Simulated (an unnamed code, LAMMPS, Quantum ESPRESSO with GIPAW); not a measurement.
# P4Ba4O14: predicting 31P and 17O parameters site by site

The model is a phosphate glass of 22 atoms, P4Ba4O14, relaxed by DFT.

```xyz
22
Lattice="8.1802 0.0218 -0.9076 0.0218 7.1467 -0.4069 -0.9076 -0.4069 7.4213" Properties=species:S:1:pos:R:3 pbc="T T T"
P     5.4822    3.0911    1.4526
P    -0.4106    6.8708    4.7002
P     2.0695    5.3512   -1.0391
P     4.7726    6.7430    4.3600
Ba    6.2559    3.1548    5.3730
Ba    5.3808    6.2679    0.7658
Ba    1.9697    4.7143    2.6435
Ba    2.3210    1.7086    6.6968
O     2.8017    4.5602   -2.1340
O     4.4965    1.0174    5.2786
O     4.0760    3.8134    1.2706
O     4.9944    5.7084    5.4586
O     3.8245    6.3385    3.2291
O     5.5658    3.4275    7.9113
O     0.3053    6.6454    3.3922
O     2.8273   -0.6360   -0.0124
O    -0.1275    0.9878    5.8879
O    -0.2042    5.5823    5.6688
O     4.3409    1.2284    8.3847
O     5.9672    3.1902    2.8967
O     6.2077    6.8058    3.4698
O     9.6108    4.4048   -0.9284
```

Atoms are numbered through the whole cell, in this order.

| atom | surroundings | further | mean bond (Å) | bridge angle (°) |
| --- | --- | --- | --- | --- |
| P1 | Q0 | - | 1.560 | - |
| P2 | Q2 | next 2 P | 1.562 | 134 |
| P3 | Q1 | next 1 P | 1.569 | 131 |
| P4 | Q1 | next 1 P | 1.569 | 137 |
| O9 | non-bridging P-O | near 2 Ba | 1.536 | - |
| O10 | non-bridging P-O | near 2 Ba | 1.532 | - |
| O11 | non-bridging P-O | near 3 Ba | 1.591 | - |
| O12 | non-bridging P-O | near 2 Ba | 1.525 | - |
| O13 | non-bridging P-O | near 2 Ba | 1.530 | - |
| O14 | non-bridging P-O | near 2 Ba | 1.569 | - |
| O15 | non-bridging P-O | near 1 Ba | 1.508 | - |
| O16 | non-bridging P-O | near 2 Ba | 1.529 | - |
| O17 | non-bridging P-O | near 2 Ba | 1.516 | - |
| O18 | bridging P-O-P | near 1 Ba | 1.647 | 131 |
| O19 | non-bridging P-O | near 2 Ba | 1.553 | - |
| O20 | non-bridging P-O | near 1 Ba | 1.527 | - |
| O21 | bridging P-O-P | near 1 Ba | 1.644 | 137 |
| O22 | non-bridging P-O | near 3 Ba | 1.544 | - |

Q: Estimate the NMR parameters of these atoms (PBE; GIPAW shieldings, PAW field gradients).

Shifts follow from reference lines fitted to measured solids with this functional and these files. 31P: δ = (280.8 − σ) / 1.327, zero at 85 % H3PO4, fitted to 6 measured sites in AlPO4, BPO4, CaHPO4·2H2O, GaPO4, Li3PO4 and NH4H2PO4, with a scatter of 0.93 ppm (standard error over the points kept). Those crystals were relaxed in atoms and cell by the unnamed code on the PAW set used for this model (soft_1). The σ that goes into the line is σ_iso plus the shape term of a spherical sample, 7.5 ppm here.

σ_iso holds no macroscopic shape term. C_Q is for 17O.

| atom | σ_iso (ppm) | span (ppm) | δ_iso (ppm) | C_Q (MHz) | η_Q |
| --- | --- | --- | --- | --- | --- |
| P1 | 285.3 | 83.3 | -9.1 | - | - |
| P2 | 300.7 | 228.1 | -20.6 | - | - |
| P3 | 281.0 | 164.9 | -5.8 | - | - |
| P4 | 289.0 | 177.6 | -11.8 | - | - |
| O9 | 88.7 | 92.8 | - | -5.44 | 0.29 |
| O10 | 92.0 | 116.1 | - | -5.68 | 0.43 |
| O11 | 50.7 | 86.9 | - | -5.05 | 0.11 |
| O12 | 103.8 | 83.2 | - | -5.61 | 0.14 |
| O13 | 93.7 | 143.7 | - | -5.62 | 0.28 |
| O14 | 58.2 | 135.1 | - | -5.30 | 0.02 |
| O15 | 121.0 | 122.5 | - | -5.30 | 0.23 |
| O16 | 108.7 | 84.9 | - | -5.49 | 0.24 |
| O17 | 106.7 | 84.1 | - | -5.44 | 0.19 |
| O18 | 103.7 | 90.6 | - | -8.22 | 0.58 |
| O19 | 53.7 | 150.6 | - | -5.23 | 0.12 |
| O20 | 92.0 | 225.0 | - | -5.18 | 0.11 |
| O21 | 113.5 | 88.1 | - | -8.21 | 0.46 |
| O22 | 95.1 | 54.6 | - | -5.40 | 0.08 |

The mean 31P shift doesn't fall clearly at every step from Q0 to Q2 here (+0.2 and -11.8 ppm per bridge), as the usual order would have it; the classes hold few atoms. Non-bridging oxygens have smaller couplings than bridging ones (mean P_Q 5.4 against 8.6 MHz), as their bonds to the modifiers are more ionic. Over the 12 sites of class non-bridging P-O, σ_iso falls with the mean bond length, by 9.0 ppm for each 0.01 Å (correlation -0.92). A cell this small, quenched at 10 K/ps, samples local units but gives no reliable shares of them. With so few bridging anions this composition lies at or beyond the edge of glass formation, so the cell is a disordered model more than a glass that can be cast. In tests on four oxide crystals this set-up gave field gradients 4 to 9 % above those of a second PAW code at oxygen, and 6 % below at Al in corundum. Spin-orbit coupling is missing, which matters for the heavy atoms and their light neighbours. Semilocal functionals place the empty d states of Ba too low, which deshields neighbouring O and F too much. The k mesh (2×2×2, shifted) is coarse and was not converged for this cell.

Measured cost of this study's runs, whether or not they are used above (PBE, Ba2P2O7, 22 atoms, k-mesh 2×2×2), on shared hosts:

| program | run | cutoff | hardware | wall time |
| --- | --- | --- | --- | --- |
| unnamed code | SCF and fields at the nuclei | 420 eV | 4 threads of Arm Neoverse V1 | 11 s |

Each time is that of one step. Some steps read the files of earlier runs, which need not all be listed here.

[Logs are printed without paths, hosts, clocks, repeated set-up lines and the standing remarks that a program may print on its own settings, such as how far it seeks lower states.]

[Hosts, paths, dates, database ids (printed as entryN), source tags and the programs' standing remarks are cut or masked in the printed files.]

[Where a shifted k mesh is named, it is that of the shielding runs; field gradients and relaxations by the unnamed code can have run on the unshifted mesh.]

[This study's Quantum ESPRESSO runs used a patched development version (8.0dev).]
